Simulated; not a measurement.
# Simulated STM of Pb(111)-c(4x2)-Ce surface alloy, part 2 of 3

Aim: Tersoff-Hamann images and vacuum spectra of Pb(111)-c(4x2)-Ce surface alloy.

Plane-wave DFT, LDA, built-in PAW (the session's first sound run).

So far, work function, upper face (eV): step 2 (relaxing the slab) 3.74.

### 3. Band densities for the images

This step: plane-wave DFT, LDA, built-in PAW; Tersoff-Hamann images.

In the Tersoff-Hamann model the current follows the density of the states between the Fermi level and the bias, at the tip's place. That density is a faint tail, so the mesh is dense, empty bands are added and converged tightly, and narrow windows give the spectrum.

Contents of input.yaml:

```yaml
crystal:
  lattice:
    - [7.0003571337, 0.0, 0.0]
    - [0.0, 6.0624871134, 0.0]
    - [0.0, 0.0, 26.8016514975]
  atoms:
    - { symbol: Pb, position: [0.0, 0.0, 0.3171446357] }
    - { symbol: Pb, position: [0.25, 0.5, 0.3171446357] }
    - { symbol: Pb, position: [0.5, 0.0, 0.3171446357] }
    - { symbol: Pb, position: [0.75, 0.5, 0.3171446357] }
    - { symbol: Pb, position: [0.0, 0.66666667, 0.4237755212] }
    - { symbol: Pb, position: [0.25, 0.16666667, 0.4237755212] }
    - { symbol: Pb, position: [0.5, 0.66666667, 0.4237755212] }
    - { symbol: Pb, position: [0.75, 0.16666667, 0.4237755212] }
    - { symbol: Pb, position: [0.0068658759, 0.3248558015, 0.5274575123] }
    - { symbol: Pb, position: [0.25, 0.8275371279, 0.5333970308] }
    - { symbol: Pb, position: [0.4931341241, 0.3248558015, 0.5274575123] }
    - { symbol: Pb, position: [0.75, 0.852186827, 0.5286821534] }
    - { symbol: Pb, position: [-0.0070177399, -0.0008379099, 0.6306347522] }
    - { symbol: Pb, position: [0.25, 0.504636621, 0.6314431472] }
    - { symbol: Pb, position: [0.5070177399, -0.0008379099, 0.6306347522] }
    - { symbol: Ce, position: [0.75, 0.4993803321, 0.6222239702] }
kpoints:
  mp_grid: { grid: [10, 10, 1] }
hamiltonian:
  xc: lda
scf:
  occupations: { method: fermi_dirac, width: 0.05 }
  convergence: { dr2_threshold: 1.0e-09 }
  n_extra_bands: 31
efield:
  axis: 3
  dipole_correction: true
  ramp_position: 0.97
  ramp_width: 0.06
output:
  band_densities:
    - { e_range: [-0.2, 0] }
    - { e_range: [-0.7, 0] }
    - { e_range: [-1.5, 0] }
    - { e_range: [0, 0.2] }
    - { e_range: [0, 0.7] }
    - { e_range: [0, 1.5] }
    - { e_range: [-2.0, -1.8] }
    - { e_range: [-1.8, -1.6] }
    - { e_range: [-1.6, -1.4] }
    - { e_range: [-1.4, -1.2] }
    - { e_range: [-1.2, -1.0] }
    - { e_range: [-1.0, -0.8] }
    - { e_range: [-0.8, -0.6] }
    - { e_range: [-0.6, -0.4] }
    - { e_range: [-0.4, -0.2] }
    - { e_range: [0.2, 0.4] }
    - { e_range: [0.4, 0.6] }
    - { e_range: [0.6, 0.8] }
    - { e_range: [0.8, 1.0] }
    - { e_range: [1.0, 1.2] }
    - { e_range: [1.2, 1.4] }
    - { e_range: [1.4, 1.6] }
    - { e_range: [1.6, 1.8] }
    - { e_range: [1.8, 2.0] }
  band_residual_tolerance: 0.0001
  dos: { projected: true, e_range: [-5, 4] }
  write_potential: true
  write_density: true
  volumetric_format: npy
```

The run is started by

```sh
> dft run input.yaml --threads 4 --pin off --max-ram 6144MiB --backend cpu --events-out ev --progress --plain --runs-dir out
```

Numbers of over 12 decimals in the logs are rounded to 6 here.

The program printed:

```text
Ce: projections on atomic orbitals take those of the free atom [Kr 4d10] 4f1 5s2 5p6 5d1 6s2, of charge +0.00 (hamiltonian.pseudopotentials.projection_atoms); the dataset's partial waves leave at most 1.4e-5 of an orbital's norm unspanned inside its sphere
[...]
Crystal: 16 atoms, lattice volume = 1137.451 Å³
Basis set: ecut = 420 eV, 22327 PW (Γ)
Bands: 142, of which v1, the nominal top of the filled ones, is band 111 counted from 1 (110 counted from 0)
Symmetry: 2 space group operations
[...]
k-points: 36 of 100 (time reversal used)
[...]
SCF iter   1: F=—  HF=-180430.804461 eV  |F-HF|=—  |Δ(HF+E_count)|=         —  Δρ=8.58e-3  dr2=2.24e0  ethr=1.77e-3  p=0.069 e·Å  D=1.09e-2 V/Å  ΔV_dip=-0.29 eV  dr2_dipole=6.77e-1  V_vac-E_F(+/−)=3.86/4.15 eV  ⟨swp⟩=6.9  Hψ=22368  notcnv=0  defer=271
[...]
SCF iter  15: F=-180430.749738 eV  HF=-180430.749738 eV  |F-HF|=5.24e-10  |Δ(HF+E_count)|=   1.48e-9  Δρ=1.67e-7  dr2=6.19e-10  ethr=1.00e-12  p=0.086 e·Å  D=1.37e-2 V/Å  ΔV_dip=-0.37 eV  dr2_dipole=8.04e-11  V_vac-E_F(+/−)=3.72/4.09 eV  ⟨swp⟩=17.1  Hψ=27651  notcnv=0
SCF 1 converged in 15 iterations: F = -180430.749738 eV  dr2 = 6.19e-10
[...]
NSCF: frozen V_eff on 18 k-points
efield: sawtooth ramp at fractional position 0.9700 (kept from the solve that this one continues, or follows in the run), width 0.0600; the density the first Hamiltonian is built on has a dipole p = 0.086 e·Å; the dipole correction subtracts the counter field D = 1.37e-2 V/Å, which shifts the + side's vacuum level by -0.37 eV against the − side's; the planar-averaged density in the ramp window peaks in size at 3.1e-7 e/Å³
WARN: The input density's exchange-correlation potential varies sharply where the density is thin. Do not read a vacuum level from v_tot or v_xc, or from such a field of the output density. On a cell that repeats whose density bears no net charge and no dipole along the vacuum's axis use v_es (v_loc + v_h of the components); under efield.dipole_correction with no amplitude use v_es + v_field, which holds any external [...]
SCF converged after 15 iterations
the last check of whether an eigenvalue changes by more than its tolerance under the output density was not made (no_room)
Free energy (F): -180430.749738 eV
[...]
Internal energy: -180430.605276 eV  (E = F + TS)
E sigma→0 (E₀):  -180430.677507 eV
Entropy (-TS):   -0.144462 eV (-9.029 meV/atom)
Fermi energy:    2.407806 eV
Dipole field:    D = 0.013666 V/Å  (p = 0.085902 e·Å, saw-weighted, corrected)
Work function:   Φ+ = 3.7188 eV   Φ− = 4.0851 eV
[...]
--- Band table (eV; the first three rows and the last of 36) ---
  k-point 0: bands = [... 107 lower, 1.2193, 1.6250, 1.8784, 2.1698, 2.4757, 2.5551, 2.6041, 2.6158, ... 27 higher]
  k-point 1: bands = [... 107 lower, 1.3255, 1.7873, 1.9620, 2.1786, 2.5146, 2.5724, 2.6136, 2.6247, ... 27 higher]
  k-point 2: bands = [... 107 lower, 1.5240, 1.8446, 2.1063, 2.3323, 2.4765, 2.6128, 2.6279, 2.6415, ... 27 higher]
  k-point 35: bands = [... 107 lower, 1.9142, 2.1117, 2.1954, 2.2947, 2.3714, 2.5122, 2.5475, 2.5954, ... 27 higher]
--- Band densities, each state counted as filled ---
  window                                       electrons  max residual (eV)  cut levels
  e_range: [-0.2, 0]                            2.180000             3.8e-6           0
  e_range: [-0.7, 0]                            7.140000             3.8e-6           0
  e_range: [-1.5, 0]                           15.020000             3.8e-6           0
  e_range: [0, 0.2]                             4.920000             4.8e-5           0
  e_range: [0, 0.7]                            18.960000             4.8e-5           0
  e_range: [0, 1.5]                            29.080000             4.9e-5           0
  e_range: [-2, -1.8]                           2.360000             1.6e-6           0
  e_range: [-1.8, -1.6]                         1.540000             9.8e-7           0
  e_range: [-1.6, -1.4]                         1.980000             2.1e-6           0
  e_range: [-1.4, -1.2]                         1.680000             1.3e-6           0
  e_range: [-1.2, -1]                           1.920000             2.4e-6           0
  e_range: [-1, -0.8]                           2.260000             2.4e-6           0
  e_range: [-0.8, -0.6]                         2.020000             2.0e-6           0
  e_range: [-0.6, -0.4]                         2.040000             2.4e-6           0
  e_range: [-0.4, -0.2]                         1.840000             2.5e-6           0
  e_range: [0.2, 0.4]                           9.980000             4.6e-5           0
  e_range: [0.4, 0.6]                           2.460000             4.2e-5           0
  e_range: [0.6, 0.8]                           2.940000             4.4e-5           0
  e_range: [0.8, 1]                             2.740000             4.8e-5           0
  e_range: [1, 1.2]                             2.540000             4.9e-5           0
  e_range: [1.2, 1.4]                           2.580000             4.8e-5           0
  e_range: [1.4, 1.6]                           1.920000             4.9e-5           0
  e_range: [1.6, 1.8]                           2.460000             4.9e-5           0
  e_range: [1.8, 2]                             3.000000             4.5e-5           0
```

It took 5.6 min on 4 threads of AMD EPYC 7B13 (Zen 3), shared host; peak memory 5.2 GiB; 22 min of CPU time.

This step gave:

| Property | Result |
| --- | --- |
| energy at zero smearing | -180430.6775 eV |
| work function, upper face | 3.719 eV |
| work function, lower face | 4.085 eV |
| dipole along the normal | 0.08590 e·Å |
| decay constant at -0.2 V | 1.100 Å⁻¹ |
| decay constant at -0.7 V | 1.131 Å⁻¹ |
| decay constant at -1.5 V | 1.130 Å⁻¹ |
| decay constant at +0.2 V | 1.035 Å⁻¹ |
| decay constant at +0.7 V | 0.9671 Å⁻¹ |
| decay constant at +1.5 V | 0.8613 Å⁻¹ |
| step between the vacuum levels | -0.3663 eV |

Tip height over the top atom over a1 and a2. Constant current at the density 2.725e-04 e/Å^3, sample bias +0.2 V.

Values in Å, 12 rows by 16 columns, each cell a mean:
```
2.57 2.52 2.43 2.37 2.34 2.38 2.47 2.53 2.58 2.59 2.56 2.53 2.52 2.54 2.58 2.59
2.54 2.49 2.41 2.35 2.33 2.36 2.44 2.50 2.56 2.59 2.60 2.59 2.58 2.59 2.60 2.59
2.48 2.42 2.36 2.32 2.31 2.33 2.38 2.44 2.51 2.56 2.61 2.63 2.63 2.62 2.59 2.55
2.44 2.40 2.37 2.37 2.37 2.37 2.38 2.41 2.47 2.53 2.61 2.66 2.67 2.65 2.58 2.51
2.47 2.46 2.46 2.47 2.47 2.46 2.46 2.46 2.49 2.54 2.63 2.69 2.71 2.68 2.60 2.52
2.52 2.51 2.52 2.52 2.52 2.52 2.52 2.51 2.53 2.57 2.65 2.71 2.73 2.70 2.62 2.56
2.51 2.50 2.48 2.48 2.48 2.48 2.49 2.50 2.52 2.56 2.63 2.68 2.70 2.67 2.60 2.55
2.45 2.40 2.36 2.33 2.32 2.34 2.37 2.41 2.47 2.52 2.57 2.60 2.61 2.60 2.55 2.51
2.40 2.31 2.20 2.13 2.11 2.15 2.24 2.33 2.44 2.49 2.53 2.54 2.54 2.54 2.52 2.48
2.43 2.33 2.18 2.08 2.05 2.11 2.24 2.36 2.46 2.51 2.53 2.52 2.51 2.52 2.52 2.50
2.50 2.43 2.30 2.21 2.18 2.23 2.35 2.45 2.52 2.55 2.53 2.50 2.49 2.51 2.54 2.54
2.55 2.50 2.40 2.33 2.30 2.35 2.45 2.52 2.57 2.57 2.54 2.50 2.48 2.51 2.56 2.58
```
Columns: a1 from 0 to 0.958; rows upwards: a2 from 0 to 0.978.

Tip height over the top atom over a1 and a2. Constant current at the density 9.577e-05 e/Å^3, sample bias +0.7 V.

Ten even steps from '_' (3.52 Å) to '@' (4.22 Å):
```
++==--::..______..::--==++****##############****
++==--::..........::--==++**######%%%%%%######**
++++==--::......::--==++++**####%%%%%%%%%%####**
**++==--::::::::::--==++****##%%%%%%%%%%%%%%##**
**++====----::----====++**####%%%%%%@@%%%%%%####
****++====------====++****##%%%%@@@@@@@@@@%%%%##
##**++++==========++++**####%%%%@@@@@@@@@@%%%%##
##****++++======++++****##%%%%@@@@@@@@@@@@@@%%%%
####****++++++++++****####%%%%@@@@@@@@@@@@@@%%%%
%%##****++++++++++****##%%%%@@@@@@@@@@@@@@@@@@%%
%%##******++++++******##%%%%@@@@@@@@@@@@@@@@@@%%
%%##****++++++++++****##%%%%@@@@@@@@@@@@@@@@@@%%
%%##****++++++++++****##%%%%@@@@@@@@@@@@@@@@@@%%
####**++++======++++**####%%@@@@@@@@@@@@@@@@@@%%
##****++==========++****##%%%%@@@@@@@@@@@@@@%%%%
##**++==----------==++**##%%%%@@@@@@@@@@@@@@%%%%
**++==----::::::----==++**##%%%%@@@@@@@@@@%%%%##
**++==--::......::--==++**####%%%%@@@@@@%%%%####
**++--::..______..::--++****##%%%%%%%%%%%%%%##**
++==--::..______..::--==++**####%%%%%%%%%%####**
++==--::..______..::--==++**######%%%%%%######**
++==--::..______..::--==++****##############****
++==--::..______..::--==++****##############****
```
Columns: a1 from 0 to 0.958; rows upwards: a2 from 0 to 0.978.

Tip height over the top atom over a1 and a2. Constant current at the density 8.403e-04 e/Å^3, sample bias -0.7 V.

Values in Å, 12 rows by 16 columns, each cell a mean:
```
2.57 2.53 2.43 2.35 2.31 2.37 2.47 2.54 2.58 2.57 2.53 2.49 2.47 2.50 2.55 2.58
2.55 2.51 2.42 2.35 2.32 2.36 2.46 2.52 2.56 2.56 2.52 2.49 2.48 2.50 2.54 2.56
2.52 2.50 2.45 2.40 2.39 2.41 2.47 2.51 2.53 2.52 2.49 2.46 2.45 2.47 2.50 2.53
2.51 2.53 2.53 2.54 2.53 2.54 2.53 2.53 2.50 2.47 2.41 2.38 2.37 2.39 2.44 2.48
2.53 2.59 2.64 2.66 2.67 2.66 2.62 2.57 2.49 2.42 2.32 2.27 2.25 2.28 2.36 2.44
2.54 2.62 2.69 2.72 2.73 2.72 2.67 2.60 2.50 2.39 2.26 2.20 2.19 2.21 2.31 2.42
2.54 2.61 2.67 2.70 2.71 2.69 2.65 2.59 2.50 2.40 2.28 2.21 2.19 2.22 2.33 2.43
2.52 2.56 2.58 2.59 2.60 2.59 2.58 2.55 2.50 2.44 2.36 2.30 2.28 2.31 2.39 2.46
2.53 2.51 2.48 2.46 2.45 2.46 2.50 2.52 2.52 2.50 2.45 2.41 2.39 2.42 2.47 2.51
2.55 2.51 2.43 2.36 2.34 2.38 2.46 2.52 2.56 2.55 2.52 2.48 2.46 2.49 2.53 2.56
2.58 2.53 2.43 2.35 2.31 2.37 2.47 2.54 2.59 2.58 2.54 2.50 2.48 2.51 2.56 2.58
2.58 2.54 2.44 2.35 2.32 2.37 2.48 2.55 2.59 2.58 2.53 2.49 2.47 2.50 2.56 2.59
```
Columns: a1 from 0 to 0.958; rows upwards: a2 from 0 to 0.978.

Tip height over the top atom over a1 and a2. Constant current at the density 2.162e-03 e/Å^3, sample bias -1.5 V.

Values in Å, 12 rows by 16 columns, each cell a mean:
```
2.65 2.61 2.51 2.44 2.40 2.45 2.55 2.62 2.66 2.65 2.60 2.56 2.54 2.57 2.62 2.66
2.62 2.58 2.49 2.42 2.40 2.44 2.53 2.59 2.62 2.61 2.57 2.53 2.51 2.54 2.59 2.62
2.56 2.54 2.49 2.45 2.43 2.46 2.51 2.54 2.56 2.54 2.49 2.45 2.43 2.46 2.51 2.55
2.51 2.52 2.53 2.53 2.53 2.53 2.53 2.52 2.49 2.45 2.38 2.33 2.31 2.34 2.41 2.46
2.49 2.55 2.60 2.63 2.64 2.62 2.58 2.53 2.45 2.37 2.25 2.17 2.14 2.19 2.30 2.39
2.48 2.56 2.64 2.68 2.69 2.67 2.61 2.54 2.43 2.32 2.16 2.06 2.02 2.08 2.22 2.35
2.47 2.55 2.62 2.66 2.67 2.65 2.59 2.53 2.42 2.31 2.16 2.06 2.03 2.08 2.22 2.34
2.45 2.50 2.55 2.57 2.57 2.56 2.53 2.49 2.43 2.35 2.25 2.18 2.15 2.20 2.29 2.37
2.48 2.48 2.47 2.46 2.45 2.46 2.48 2.48 2.47 2.44 2.38 2.33 2.32 2.35 2.41 2.45
2.55 2.52 2.45 2.40 2.38 2.41 2.48 2.53 2.55 2.54 2.49 2.45 2.44 2.46 2.51 2.55
2.61 2.57 2.48 2.41 2.38 2.43 2.52 2.59 2.62 2.61 2.57 2.52 2.51 2.53 2.59 2.62
2.65 2.61 2.51 2.43 2.40 2.45 2.55 2.62 2.66 2.65 2.60 2.56 2.54 2.57 2.62 2.66
```
Columns: a1 from 0 to 0.958; rows upwards: a2 from 0 to 0.978.

Density over a1 and a2. Constant height 4 Å over the top atom, sample bias +0.2 V.

Ten even steps from '0' (0.67 × 1e-5 e/Å³) to '9' (1.79 × 1e-5 e/Å³):
```
665433233456678899999887
765433333456788999999988
765443334456788999999988
765544444556788999999988
765544444556778999999987
665544444556678899999887
655444444455677899999877
655444444455667889998876
655444444455667788988776
554444444445566788888766
554444444445566778887766
544333333344556677777665
443332223334455677777655
433222222233455667776655
432211111223445666666654
332110001123345666666654
332100000123345666666654
432100000123455667776655
432100000123456677777665
542210001224566777777766
543211111234567788888776
654322122345677888888877
654332223345678889998887
```
Columns: a1 from 0 to 0.958; rows upwards: a2 from 0 to 0.978.

Local density of states 4 A over the top atom against energy, zero at the Fermi level; values in e/(Å³ eV):

```tsv
energy (eV)	mean over the cell	over Ce (atom 16)	over Pb (atom 13)
-1.90	1.3e-5	8.0e-6	1.5e-5
-1.70	1.1e-5	1.0e-5	9.0e-6
-1.50	2.2e-5	1.8e-5	2.3e-5
-1.30	4.3e-5	2.5e-5	4.8e-5
-1.10	8.8e-5	4.6e-5	1.2e-4
-0.90	8.6e-5	2.5e-5	1.2e-4
-0.70	5.3e-5	2.8e-5	4.8e-5
-0.50	5.0e-5	3.2e-5	4.8e-5
-0.30	3.0e-5	2.0e-5	3.4e-5
-0.10	4.2e-5	4.1e-5	4.6e-5
0.10	6.5e-5	7.8e-5	7.1e-5
0.30	1.3e-4	2.1e-4	1.0e-4
0.50	1.9e-4	3.4e-4	1.5e-4
0.70	2.9e-4	4.6e-4	2.3e-4
0.90	5.0e-4	7.2e-4	4.5e-4
1.10	4.6e-4	6.7e-4	4.0e-4
1.30	5.3e-4	9.6e-4	4.1e-4
1.50	4.4e-4	9.9e-4	2.9e-4
1.70	3.5e-4	7.5e-4	2.5e-4
1.90	5.8e-4	0.00118	4.7e-4
```

States from -0.7 to 0 eV. The planar mean of the window's density by height over the top atom:

```tsv
height over the top atom (Å)	planar mean of the window's density (e/Å³)
1.50	0.00594
1.75	0.00378
2.00	0.00234
2.25	0.00141
2.50	8.4e-4
2.75	4.9e-4
3.00	2.9e-4
3.25	1.7e-4
3.50	9.5e-5
3.75	5.4e-5
4.00	3.1e-5
4.25	1.7e-5
4.50	9.8e-6
4.75	5.5e-6
5.00	3.1e-6
5.25	1.8e-6
5.50	9.9e-7
5.75	5.5e-7
6.00	3.1e-7
6.25	1.8e-7
6.50	9.9e-8
6.75	5.5e-8
7.00	3.1e-8
7.25	1.8e-8
```

Projected DOS per atom over height of the atomic layer and energy from the Fermi level. Layers: Pb4 Pb4 Pb4 CePb3 from below.

Ten even steps from '0' (0.0 states/eV) to '9' (7.4 states/eV), each cell a mean:
```
0100
1101
1101
1001
1001
0001
1001
0003
0009
0001
0001
0001
0001
0000
0110
0110
0000
0000
0000
0000
0000
0000
```
Columns: height of the atomic layer (Å) from 8.5 to 16.9; rows upwards: energy from the Fermi level (eV) from -4.97 to 3.36.

Band density in the ca plane at fractional y = 0.499, with atoms of Pb and Ce within 0.2 Å of it.

Ten steps, logarithmic in the rise over the least value, from '0' (0.00 Å⁻³) to '9' (0.67 Å⁻³), each cell a mean:
```
00000000000000000000111111211000000000000000
01111000000000000001111223321000000000000000
00000111000000000001112245531000000000000000
10111011000000000001112368852100000000000000
10111011000000000001112479963100000000000000
10111011000000000001112368852100000000000000
00000111000000000001112245531000000000000000
01111000000000000001111223321000000000000000
00000000000000000000111111211000000000000000
00110000000000000000011111111000000000000000
01111000000000000000000111111000000000000000
01111100000000000000000111111000000000000000
00010000000000000000000000100000000000000000
00111000000000000000000001110000000000000000
00111000000000000000000001110000000000000000
00010000000000000000000000100000000000000000
01111100000000000000000111111000000000000000
01111000000000000000000111111000000000000000
00110000000000000000011111111000000000000000
```
Columns run along c (16.0 Å, from fractional 0.28 to 0.88 of the cell), rows up along a (7.0 Å). Atoms in or near the plane, at fractional coordinates: Pb at (0.32, 0.25), Pb at (0.32, 0.75), Pb at (0.63, 0.25), Ce at (0.62, 0.75).

Band density in the ca plane at fractional y = 0.499, with atoms of Pb and Ce within 0.2 Å of it.

Values in units of 1e-1 Å⁻³, 10 rows by 16 columns, each cell a mean:
```
0.1 0.1 0.1 0.1 0.1 0.1 0.1 0.2 0.2 0.4 0.1 0.0 0.0 0.0 0.0 0.0
0.2 0.1 0.2 0.1 0.1 0.1 0.1 0.2 0.7 2.4 0.2 0.0 0.0 0.0 0.0 0.0
0.2 0.2 0.2 0.1 0.1 0.0 0.1 0.2 1.2 6.8 0.5 0.0 0.0 0.0 0.0 0.0
0.2 0.1 0.2 0.1 0.1 0.1 0.1 0.2 0.5 1.2 0.2 0.0 0.0 0.0 0.0 0.0
0.1 0.1 0.1 0.1 0.1 0.1 0.1 0.2 0.2 0.3 0.1 0.0 0.0 0.0 0.0 0.0
0.1 0.1 0.1 0.1 0.1 0.1 0.1 0.1 0.2 0.3 0.2 0.0 0.0 0.0 0.0 0.0
0.1 0.1 0.1 0.1 0.1 0.1 0.1 0.1 0.2 0.2 0.2 0.1 0.0 0.0 0.0 0.0
0.1 0.2 0.2 0.1 0.1 0.0 0.1 0.1 0.2 0.3 0.2 0.1 0.0 0.0 0.0 0.0
0.1 0.1 0.1 0.1 0.1 0.1 0.1 0.1 0.2 0.2 0.2 0.1 0.0 0.0 0.0 0.0
0.1 0.1 0.1 0.1 0.1 0.1 0.1 0.1 0.2 0.3 0.2 0.0 0.0 0.0 0.0 0.0
```
Columns run along c (16.0 Å, from fractional 0.28 to 0.88 of the cell), rows up along a (7.0 Å). Atoms in or near the plane, at fractional coordinates: Pb at (0.32, 0.25), Pb at (0.32, 0.75), Pb at (0.63, 0.25), Ce at (0.62, 0.75).

Band density in the ca plane at fractional y = 0.499, with atoms of Pb and Ce within 0.2 Å of it.

Ten steps, logarithmic in the rise over the least value, from '0' (0.0 Å⁻³) to '9' (1.2 Å⁻³), each cell a mean:
```
22222222222222222233332233332210000000000000
23222222222222212223333334432110000000000000
33222333222221111222333456542110000000000000
32332233222221111122333478863210000000000000
32333233222211111122233489974210000000000000
32332233222221111122333478863210000000000000
33222333222222111223333456542110000000000000
22222222222222212223333334432110000000000000
22222222222222222233332233332210000000000000
22222222222222222222222233333211000000000000
22222222222222222222222333333221000000000000
23222322222222112222223333333321000000000000
32222232222221111122223332323321000000000000
32333233222211111112223323432321000000000000
32333233222211111112223323432321000000000000
32222232222221111122223332323321000000000000
23222322222222112222222333333321000000000000
22222222222222222222222333333221000000000000
22222222222222222222222233333211000000000000
```
Columns run along c (16.0 Å, from fractional 0.28 to 0.88 of the cell), rows up along a (7.0 Å). Atoms in or near the plane, at fractional coordinates: Pb at (0.32, 0.25), Pb at (0.32, 0.75), Pb at (0.63, 0.25), Ce at (0.62, 0.75).

By hand: a state at energy E under a flat barrier decays with κ = 0.512 √(barrier in eV) Å⁻¹. For the window at +0.2 V the mean barrier is 3.72 − (+0.10) = 3.62 eV, so κ = 0.97 Å⁻¹ for states at the zone centre; the fit gives 1.04 Å⁻¹. It is larger, as for states with momentum along the surface, which decay faster.

Over the biases and setpoints the corrugation runs from 0.33 to 1.0 Å.

(Continued in part 3 of 3.)

[Logs are printed without paths, hosts, clocks, repeated set-up lines and the standing remarks that a program may print on its own settings, such as how far it seeks lower states.]

[Hosts, paths, dates, database ids (printed as entryN), source tags and the programs' standing remarks are cut or masked in the printed files.]
